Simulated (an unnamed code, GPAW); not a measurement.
**Screening of a field by 1T-CdI2 under bismuthene, AA**

Wanted: the out-of-plane polarisability of 1T-CdI2 under bismuthene, AA.

Calculated with GPAW 26.7.0 and the unnamed code; unnamed-code plane waves; layer without images along its normal, relaxation of atoms and in-plane cell, with D3(BJ) dispersion, in the first sound run; inputs show where later runs differ.

### 1. Starting point

The cell holds 5 atoms: 2 I, 1 Cd and 2 Bi. Cell: a = 4.335 Å, b = 4.335 Å, c = 23.313 Å, α = 90.0°, β = 90.0°, γ = 120.0°. Regions: layer 1: 1T-CdI2, 3 atoms (2 I and 1 Cd); layer 2: bismuthene, 2 atoms (2 Bi). Vacuum lies along c.

Structure file:

```cif
data_structure
_symmetry_space_group_name_H-M 'P 1'
_symmetry_Int_Tables_number 1
_cell_length_a 4.3350
_cell_length_b 4.3350
_cell_length_c 23.3129
_cell_angle_alpha 90.000
_cell_angle_beta 90.000
_cell_angle_gamma 120.000
_cell_volume 379.41
loop_
_atom_site_label
_atom_site_type_symbol
_atom_site_fract_x
_atom_site_fract_y
_atom_site_fract_z
_atom_site_occupancy
I1 I 0.66667 0.33333 0.34316 1
Cd2 Cd 0.00000 0.00000 0.39512 1
I3 I 0.33333 0.66667 0.44709 1
Bi4 Bi 0.66667 0.33333 0.58221 1
Bi5 Bi 0.33333 0.66667 0.65684 1
```

### 2. Relaxation

Forces are removed first; all later runs use this geometry.

input.yaml

```yaml
crystal:
  lattice:
    - [4.335, 0.0, 0.0]
    - [-2.1675, 3.7542201254, 0.0]
    - [0.0, 0.0, 23.3129326565]
  atoms:
    - { symbol: I, position: [0.6666666667, 0.3333333333, 0.3431571702] }
    - { symbol: Cd, position: [0.0, 0.0, 0.3951225898] }
    - { symbol: I, position: [0.3333333333, 0.6666666667, 0.4470880095] }
    - { symbol: Bi, position: [0.6666666667, 0.3333333333, 0.5822061453] }
    - { symbol: Bi, position: [0.3333333333, 0.6666666667, 0.6568428298] }
  periodic: [true, true, false]
kpoints:
  mp_grid: { grid: [9, 9, 1] }
hamiltonian:
  xc: pbe
  dispersion: d3bj
scf:
  occupations: { method: fermi_dirac, width: 0.05 }
relax:
  f_tol: 0.01
  max_steps: 90
  cell: {}
```

Command:

```sh
$ dft run input.yaml --threads 4 --pin off --max-ram 8192MiB --backend cpu --events-out ev --progress --plain --runs-dir out
```

Numbers of over 12 decimals in the logs are rounded to 6 here.

What it wrote:

```text
Warning: crystal.periodic: the lattice vector that does not repeat stood 0.000° off the slab's normal, 23.313 Å along it as the deck builds it. The run solves the slab on a vector along the normal, 38.426 Å long, with every atom where it was (on the deck's vector they left 16.00 Å outside them, and the widest stretch free of ions among them is 3.15 Å). A fractional position that the run reports is one of the run's ce [...]
crystal.periodic: the lattice vector that does not repeat stood 0.000° off the slab's normal, 23.313 Å along it as the deck builds it. The run solves the slab on a vector along the normal, 38.426 Å long, with every atom where it was (on the deck's vector they left 16.00 Å outside them, and the widest stretch free of ions among them is 3.15 Å). A fractional position that the run reports is one of the run's cell, which [...]
Engine: dft, x86_64-unknown-linux-gnu
Pseudopotentials: kind: paw
Pseudopotential: I, paw, valence charge 17, recommended cutoff 420 eV (normal), I.paw
Pseudopotential: Cd, paw, valence charge 20, recommended cutoff 420 eV (normal), Cd.paw
Pseudopotential: Bi, paw, valence charge 15, recommended cutoff 420 eV (normal), Bi.paw
Functional definition: PBE
  parameter kappa = 0.804
  parameter beta = 0.066725
  exchange = pbe_x(kappa = kappa, mu = beta*pi^2/3)
  correlation = pbe_c(beta = beta)
Crystal: 5 atoms, lattice volume = 625.363 Å³
Basis set: ecut = 420 eV, 12267 PW (Γ), exchange–correlation on 60×60×540 points (8 copies of the dense FFT grid, shifted against one another)
Bands: 51, of which v1, the nominal top of the filled ones, is band 42 counted from 1 (41 counted from 0)
Symmetry: 6 space group operations
Space group: P3m1 (ITA 156), of the structure as read, at distance tolerance 8.6e-5 Å
k-points: 12 of 81 (time reversal used)
Non-local potential: I, projectors of the file, l = 0: 2, l = 1: 2, l = 2: 2, l = 3: 2
Non-local potential: Cd, projectors of the file, l = 0: 3, l = 1: 2, l = 2: 2, l = 3: 1
Non-local potential: Bi, projectors of the file, l = 0: 2, l = 1: 2, l = 2: 2, l = 3: 2
PAW form: soft (Blöchl's): semilocal exchange-correlation on the pseudo side does not see the compensation charge
PAW one-centre angular grid: I, 590 points (default); XC on 64 Gauss nodes
PAW one-centre angular grid: Cd, 590 points (default); XC on 64 Gauss nodes
PAW one-centre angular grid: Bi, 590 points (default); XC on 64 Gauss nodes
Initial density: superposition of atomic densities (neutral atoms: chi_scale 0, normalization atom), corrected by the library's trained network
Initial wavefunctions: pseudopotential atomic-orbital guess
Functional: x = pbe(κ = 0.804, μ = 0.219515), c = pbe(β = 0.066725)
SCF iter   1: F=—  HF=-48075.020027 eV  |F-HF|=—  |Δ(HF+E_count)|=         —  Δρ=1.02e-3  dr2=1.38e-1  ethr=1.77e-3  ⟨swp⟩=18.8  Hψ=4203  notcnv=0  defer=6
preconditioner: auto → Resta (q_TF=auto, 1.952 Å⁻¹)  ε∞=1.7  [insulator: Δε(μ)=0.746 eV  Ē_g=10.494 eV  σ=0.050 eV  W_gap=1.00  n_scr=100 (ndim 8)  ℏωp=8.9 eV  f_vac=0.712  D(μ)=0.00/eV (n_scr^D=0)  ε∞_Penn≈1.7  vacuum switching on, ρ_ref=8.0e-3 e/Å³]
SCF iter   2: F=—  HF=-48075.010925 eV  |F-HF|=—  |Δ(HF+E_count)|=   9.10e-3  Δρ=1.70e-3  dr2=2.70e-1  ethr=1.64e-4  ⟨swp⟩=6.1  Hψ=1322  notcnv=0  defer=38
SCF iter   3: F=—  HF=-48074.993317 eV  |F-HF|=—  |Δ(HF+E_count)|=   1.76e-2  Δρ=8.78e-4  dr2=8.60e-2  ethr=1.64e-4  ⟨swp⟩=4.6  Hψ=936  notcnv=0  defer=35
SCF iter   4: F=—  HF=-48074.986307 eV  |F-HF|=—  |Δ(HF+E_count)|=   7.01e-3  Δρ=3.29e-4  dr2=3.17e-3  ethr=1.02e-4  ⟨swp⟩=2.6  Hψ=722  notcnv=0  defer=33
SCF iter   5: F=—  HF=-48074.986439 eV  |F-HF|=—  |Δ(HF+E_count)|=   1.32e-4  Δρ=1.93e-4  dr2=5.09e-4  ethr=3.78e-6  ⟨swp⟩=3.2  Hψ=962  notcnv=0  defer=33
SCF iter   6: F=—  HF=-48074.986547 eV  |F-HF|=—  |Δ(HF+E_count)|=   1.08e-4  Δρ=1.14e-4  dr2=2.61e-4  ethr=6.06e-7  ⟨swp⟩=3.2  Hψ=1202  notcnv=0  defer=33
SCF iter   7: F=—  HF=-48074.986533 eV  |F-HF|=—  |Δ(HF+E_count)|=   1.46e-5  Δρ=4.06e-5  dr2=4.12e-5  ethr=3.11e-7  ⟨swp⟩=2.6  Hψ=817  notcnv=0  defer=33
SCF iter   8: F=—  HF=-48074.986673 eV  |F-HF|=—  |Δ(HF+E_count)|=   1.40e-4  Δρ=1.41e-5  dr2=6.71e-6  ethr=4.90e-8  ⟨swp⟩=2.9  Hψ=903  notcnv=0  defer=33
SCF iter   9: F=-48074.986672 eV  HF=-48074.986672 eV  |F-HF|=2.21e-8  |Δ(HF+E_count)|=   1.12e-6  Δρ=2.44e-6  dr2=3.81e-8  ethr=1.19e-10  ⟨swp⟩=7.0  Hψ=3566  notcnv=0
SCF 1 converged in 9 iterations: F = -48074.986672 eV  dr2 = 3.81e-8
  greatest PAW one-centre occupation: 1.000 electrons in one spin orbital (limit 2), on the Cd atom at site 1 (counted from 0), in its partial waves of l = 0
relax step   1: F+E_penalty+E_count = -48074.98667164 eV  Δ(F+E_penalty+E_count) = +0.000e0 eV  max|allowed force component| = 3.118e0 eV/Å  Δτ_max = 0.0000 Å  P = +7.282 N/m  Ω = 625.363 Å³  fix = [c, alpha, beta]  reactions: c +0.000 N/m  (9 SCF iters, dr2 threshold 1.00e-7 eV, accepted)
Crystal: 5 atoms, lattice volume = 632.514 Å³
Basis set: ecut = 420 eV, 12471 PW (Γ), exchange–correlation on 60×60×540 points (8 copies of the dense FFT grid, shifted against one another)
Initial density: handed on by an earlier stage of this run
Initial wavefunctions: those handed on with the density
iter 1 solved again at ethr=2.04e-5 eV; its pass at ethr=3.10e-3 eV (dr2=1.71e-2 eV) is discarded
SCF iter   1: F=—  HF=-48075.949001 eV  |F-HF|=—  |Δ(HF+E_count)|=         —  Δρ=1.90e-3  dr2=1.63e-2  ethr=2.04e-5  ⟨swp⟩=6.1  Hψ=4284  notcnv=0  defer=1
preconditioner: auto → Resta (q_TF=auto, 1.949 Å⁻¹)  ε∞=1.7  [insulator: Δε(μ)=0.434 eV  Ē_g=10.418 eV  σ=0.050 eV  W_gap=0.97  n_scr=100 (ndim 8)  ℏωp=8.9 eV  f_vac=0.708  D(μ)=0.03/eV (n_scr^D=0)  ε∞_Penn≈1.7  vacuum switching on, ρ_ref=7.9e-3 e/Å³]
SCF iter   2: F=—  HF=-48075.947953 eV  |F-HF|=—  |Δ(HF+E_count)|=   1.05e-3  Δρ=9.41e-4  dr2=7.11e-3  ethr=1.93e-5  ⟨swp⟩=3.2  Hψ=1073  notcnv=0  defer=6
SCF iter   3: F=—  HF=-48075.949163 eV  |F-HF|=—  |Δ(HF+E_count)|=   1.21e-3  Δρ=5.30e-4  dr2=1.77e-2  ethr=8.46e-6  ⟨swp⟩=4.0  Hψ=1298  notcnv=0  defer=7  recentre
SCF iter   4: F=—  HF=-48075.948340 eV  |F-HF|=—  |Δ(HF+E_count)|=   8.23e-4  Δρ=3.09e-4  dr2=7.43e-3  ethr=8.46e-6  ⟨swp⟩=2.5  Hψ=832  notcnv=0  defer=9
SCF iter   5: F=—  HF=-48075.947739 eV  |F-HF|=—  |Δ(HF+E_count)|=   6.01e-4  Δρ=1.09e-4  dr2=5.40e-5  ethr=8.46e-6  ⟨swp⟩=1.8  Hψ=629  notcnv=0  defer=9
SCF iter   6: F=—  HF=-48075.947956 eV  |F-HF|=—  |Δ(HF+E_count)|=   2.18e-4  Δρ=6.05e-5  dr2=2.88e-5  ethr=6.43e-8  ⟨swp⟩=3.4  Hψ=1292  notcnv=0  defer=11
[...]
SCF iter   3: F=—  HF=-48076.276141 eV  |F-HF|=—  |Δ(HF+E_count)|=   2.05e-4  Δρ=4.57e-4  dr2=4.94e-3  ethr=6.54e-6  ⟨swp⟩=3.3  Hψ=1185  notcnv=0
SCF iter   4: F=—  HF=-48076.275798 eV  |F-HF|=—  |Δ(HF+E_count)|=   3.44e-4  Δρ=1.50e-4  dr2=1.44e-3  ethr=5.88e-6  ⟨swp⟩=2.2  Hψ=763  notcnv=0
SCF iter   5: F=—  HF=-48076.275672 eV  |F-HF|=—  |Δ(HF+E_count)|=   1.26e-4  Δρ=9.75e-5  dr2=1.99e-4  ethr=1.71e-6  ⟨swp⟩=2.0  Hψ=898  notcnv=0  defer=2
SCF iter   6: F=—  HF=-48076.275856 eV  |F-HF|=—  |Δ(HF+E_count)|=   1.84e-4  Δρ=3.56e-5  dr2=1.46e-5  ethr=2.36e-7  ⟨swp⟩=2.2  Hψ=706  notcnv=0  defer=2
SCF iter   7: F=—  HF=-48076.275859 eV  |F-HF|=—  |Δ(HF+E_count)|=   3.11e-6  Δρ=8.07e-6  dr2=5.22e-7  ethr=1.74e-8  ⟨swp⟩=2.5  Hψ=820  notcnv=0  defer=2
SCF iter   8: F=-48076.275859 eV  HF=-48076.275859 eV  |F-HF|=1.14e-8  |Δ(HF+E_count)|=   4.67e-7  Δρ=2.67e-6  dr2=3.78e-8  ethr=5.95e-10  ⟨swp⟩=6.4  Hψ=2484  notcnv=0
SCF 3 converged in 8 iterations: F = -48076.275859 eV  dr2 = 3.78e-8
relax step   3: F+E_penalty+E_count = -48076.27585915 eV  Δ(F+E_penalty+E_count) = -3.279e-1 eV  max|allowed force component| = 5.564e-1 eV/Å  Δτ_max = 0.1939 Å  P = +0.400 N/m  Ω = 628.777 Å³  energy of the carried Pulay correction = -1.831e-4 eV  fix = [c, alpha, beta]  reactions: c +0.000 N/m  (8 SCF iters, dr2 threshold 5.00e-7 eV, accepted)
[...]
relax step   4: F+E_penalty+E_count = -48076.36363618 eV  Δ(F+E_penalty+E_count) = -8.778e-2 eV  max|allowed force component| = 1.224e-1 eV/Å  Δτ_max = 0.2000 Å  P = -0.403 N/m  Ω = 619.917 Å³  energy of the carried Pulay correction = +2.943e-4 eV  fix = [c, alpha, beta]  reactions: c -0.000 N/m  (7 SCF iters, dr2 threshold 5.00e-7 eV, accepted)
[...]
relax step   5: F+E_penalty+E_count = -48076.37861379 eV  Δ(F+E_penalty+E_count) = -1.498e-2 eV  max|allowed force component| = 5.832e-2 eV/Å  Δτ_max = 0.1071 Å  P = -0.254 N/m  Ω = 612.003 Å³  energy of the carried Pulay correction = +7.265e-4 eV  fix = [c, alpha, beta]  reactions: c -0.000 N/m  (8 SCF iters, dr2 threshold 5.00e-7 eV, accepted)
[...]
relax step   6: F+E_penalty+E_count = -48076.38087859 eV  Δ(F+E_penalty+E_count) = -2.265e-3 eV  max|allowed force component| = 2.555e-2 eV/Å  Δτ_max = 0.0480 Å  P = -0.130 N/m  Ω = 607.350 Å³  energy of the carried Pulay correction = +9.832e-4 eV  fix = [c, alpha, beta]  reactions: c -0.000 N/m  (7 SCF iters, dr2 threshold 2.13e-7 eV, accepted)
[...]
relax step   7: F+E_penalty+E_count = -48076.38104174 eV  Δ(F+E_penalty+E_count) = -1.631e-4 eV  max|allowed force component| = 1.828e-2 eV/Å  Δτ_max = 0.0038 Å  P = -0.065 N/m  Ω = 606.729 Å³  energy of the carried Pulay correction = +1.018e-3 eV  fix = [c, alpha, beta]  reactions: c -0.000 N/m  (6 SCF iters, dr2 threshold 4.08e-8 eV, accepted)
[...]
relax step   8: F+E_penalty+E_count = -48076.38113651 eV  Δ(F+E_penalty+E_count) = -9.477e-5 eV  max|allowed force component| = 6.763e-3 eV/Å  Δτ_max = 0.0045 Å  P = -0.028 N/m  Ω = 606.284 Å³  energy of the carried Pulay correction = +1.042e-3 eV  fix = [c, alpha, beta]  reactions: c -0.000 N/m  (6 SCF iters, dr2 threshold 2.09e-8 eV, accepted)
Initial wavefunctions: pseudopotential atomic-orbital guess (no wavefunctions were taken with the density)
iter 1 solved again at ethr=3.62e-7 eV; its pass at ethr=3.10e-3 eV (dr2=3.04e-4 eV) is discarded
SCF iter   1: F=—  HF=-48076.380431 eV  |F-HF|=—  |Δ(HF+E_count)|=         —  Δρ=2.52e-5  dr2=7.01e-7  ethr=3.62e-7  ⟨swp⟩=6.2  Hψ=6407  notcnv=0
preconditioner: auto → LDOS  [insulator: Δε(μ)=0.190 eV  Ē_g=10.160 eV  σ=0.050 eV  W_gap=0.71  n_scr=90 (ndim 8)  ℏωp=9.0 eV  f_vac=0.685  D(μ)=0.38/eV (n_scr^D=4)  ε∞_Penn≈1.8  β→1.0]
SCF iter   2: F=—  HF=-48076.380137 eV  |F-HF|=—  |Δ(HF+E_count)|=   2.93e-4  Δρ=1.20e-5  dr2=6.38e-7  ethr=8.34e-10  ⟨swp⟩=4.2  Hψ=1806  notcnv=0
SCF iter   3: F=—  HF=-48076.380137 eV  |F-HF|=—  |Δ(HF+E_count)|=   1.71e-7  Δρ=4.99e-6  dr2=4.32e-7  ethr=7.59e-10  ⟨swp⟩=2.1  Hψ=1114  notcnv=0
SCF iter   4: F=—  HF=-48076.380137 eV  |F-HF|=—  |Δ(HF+E_count)|=   3.86e-8  Δρ=2.63e-6  dr2=1.55e-7  ethr=5.14e-10  ⟨swp⟩=3.1  Hψ=813  notcnv=0
SCF iter   5: F=—  HF=-48076.380137 eV  |F-HF|=—  |Δ(HF+E_count)|=   1.86e-8  Δρ=9.93e-7  dr2=2.03e-8  ethr=1.85e-10  ⟨swp⟩=1.9  Hψ=804  notcnv=0
SCF iter   6: F=—  HF=-48076.380137 eV  |F-HF|=—  |Δ(HF+E_count)|=   2.52e-9  Δρ=3.11e-7  dr2=1.62e-9  ethr=2.42e-11  ⟨swp⟩=2.2  Hψ=949  notcnv=0
SCF iter   7: F=—  HF=-48076.380137 eV  |F-HF|=—  |Δ(HF+E_count)|=  1.82e-10  Δρ=4.13e-8  dr2=2.13e-11  ethr=1.93e-12  ⟨swp⟩=2.7  Hψ=1117  notcnv=0
SCF iter   8: F=-48076.380137 eV  HF=-48076.380137 eV  |F-HF|=1.60e-10  |Δ(HF+E_count)|=  1.16e-10  Δρ=1.87e-8  dr2=2.04e-12  ethr=1.00e-12  ⟨swp⟩=9.2  Hψ=3486  notcnv=0
SCF 9 converged in 8 iterations: F = -48076.380137 eV  dr2 = 2.04e-12
relax step   9: F+E_penalty+E_count = -48076.38013712 eV  Δ(F+E_penalty+E_count) = +9.994e-4 eV  max|allowed force component| = 6.733e-3 eV/Å  Δτ_max = 0.0000 Å  P = -0.029 N/m  Ω = 606.284 Å³  fix = [c, alpha, beta]  reactions: c -0.000 N/m  stress off target by 2.85e-2 N/m on what of the cell is left free  SCF on the basis re-selected at this cell (its energy is not comparable with the rows above)  (8 SCF iters)
basis re-selected at this cell: Δ(F+E_penalty+E_count) = +9.994e-4 eV, ΔP = -0.001 N/m vs the last step (what re-selecting the basis moved, of the pressure what is left beyond the Pulay correction that the steps carried, after the strain that the cell walked since its last selection, with what the two solves' SCF thresholds leave and, on support functions, any second-order correction that the steps lacked; it is no m [...]
SCF converged after 8 iterations
Free energy (F): -48076.380137 eV
Harris-Foulkes:  -48076.380137 eV  (|F-HF|=1.60e-10)
Internal energy: -48076.376744 eV  (E = F + TS)
E sigma→0 (E₀):  -48076.378440 eV
Entropy (-TS):   -0.003393 eV (-0.679 meV/atom)
Fermi energy:    -3.995103 eV
--- Per-component energies (eV) ---
  E_band       = -2555.931312
  E_kinetic    = 1486.750671
  E_local      = -258017.979463  (includes V_loc(G=0)·N_el)
  E_nonlocal   = 970.959616
  E_hartree    = 127857.819251
  E_xc         = -733.666520
  E_vxc        = -764.914665  (∫ρ·V_xc dr)
  E_paw        = -35042.890555  (= ΣΔE_a)
  E_vpaw       = -1946.385113  (= ΣTr[D̂ρ^β])
  E_aug_tail   = -0.000868  (compensation charges beyond the density's cutoff)
  E_ewald      = 115404.126344
  E_disp       = -1.495219  (pairwise vdW)
  E_smearing   = -0.003393  (= −TS)
  E_closure    = -0.000000  (closes the sum)
  Σ components = -48076.380137   (vs F -48076.380137, Δ=0.00e0)
--- Forces (eV/Å), atoms counted from 1 ---
  atom   1  I      0.00000000    -0.00000000    -0.00154071
  atom   2  Cd     0.00000000     0.00000000     0.00673342
  atom   3  I      0.00000000     0.00000000    -0.00359892
  atom   4  Bi     0.00000000     0.00000000     0.00224407
  atom   5  Bi     0.00000000    -0.00000000    -0.00383809
  max |Σ_I F_I| component: 2.34e-7 eV/Å
--- 2D stress c σ (N/m, compression-positive) ---
       -0.028521      -0.000000      -0.000000
       -0.000000      -0.028521      -0.000000
       -0.000000      -0.000000      -0.000000
  P = ½ c Tr σ = -0.0285 N/m
--- Relaxed structure (8 steps of the walk, 8 accepted, 1 SCFs on fresh bases) ---
  F+E_penalty+E_count = -48076.38013712 eV   max|allowed force component| = 6.733e-3 eV/Å   (the final SCF, on the basis selected at the relaxed cell)
  cell:  # Å, volume = 606.2845 Å³
    - [4.268360, -2.4661620389377114e-18, 0]
    - [-2.134180, 3.696509, 0]
    - [0, 0, 38.425865]
  atoms:
    - { symbol: I, position: [0.666667, 0.333333, 0.189192] }
    - { symbol: Cd, position: [-5.649643069993004e-18, 0, 0.233980] }
    - { symbol: I, position: [0.333333, 0.666667, 0.279149] }
    - { symbol: Bi, position: [0.666667, 0.333333, 0.361460] }
    - { symbol: Bi, position: [0.333333, 0.666667, 0.407110] }
```

It took 59 s on 4 threads of Intel Xeon Platinum 8488C (Sapphire Rapids), shared host; peak memory 1.3 GiB; 3.4 min of CPU time.

Step by step:

| step | energy less that of the first step (eV) | largest force component (eV/Å) | volume (Å³) |
| --- | --- | --- | --- |
| 1 | 0.0000 | 3.1184 | 625.36 |
| 2 | -0.9613 | 1.5296 | 632.51 |
| 3 | -1.2892 | 0.5564 | 628.78 |
| 4 | -1.3770 | 0.1224 | 619.92 |
| 5 | -1.3919 | 0.0583 | 612.00 |
| 6 | -1.3942 | 0.0256 | 607.35 |
| 7 | -1.3944 | 0.0183 | 606.73 |
| 8 | -1.3945 | 0.0068 | 606.28 |
| 9* | -1.3935 | 0.0067 | 606.28 |

Relaxation steps marked * repeat the geometry before them on a plane-wave basis chosen anew for their cell, so energy and pressure can jump there.

Forces are held to the 6 operations that the run works with; a distortion that breaks them can't arise in this run.

| cell as run | before | after | change |
| --- | --- | --- | --- |
| a (Å) | 4.335 | 4.268 | -1.5 % |
| b (Å) | 4.335 | 4.268 | -1.5 % |

The atoms that moved most (Å, along periodic axes as changes of fractional coordinates times the final cell, across vacuum about the mean position):

```csv
atom,dx,dy,dz,length
I1,0.000,0.000,-0.730,0.730
Bi5,0.000,0.000,0.331,0.331
Bi4,0.000,0.000,0.316,0.316
I3,0.000,0.000,0.304,0.304
Cd2,0.000,0.000,-0.221,0.221
```

The relaxed structure:

```xyz
5
Lattice="4.2684 0.0000 0.0000 -2.1342 3.6965 0.0000 0.0000 0.0000 38.4259" Properties=species:S:1:pos:R:3
I     2.1342    1.2322    7.2699
Cd    0.0000    0.0000    8.9909
I     0.0000    2.4643   10.7266
Bi    2.1342    1.2322   13.8894
Bi    0.0000    2.4643   15.6436
```

This step gave:

```yaml
free_energy: -48076.3801 eV
smearing_term_ts: 0.003393 eV
gap_by_band_count: 0.1904 eV
symmetry_operations: 6
```

The relaxation lowered the energy of the cell by 1.39 eV.

(Continued in part 2 of 2.)

[Logs are printed without paths, hosts, clocks, repeated set-up lines and the standing remarks that a program may print on its own settings, such as how far it seeks lower states.]

[Hosts, paths, dates, database ids (printed as entryN), source tags and the programs' standing remarks are cut or masked in the printed files.]
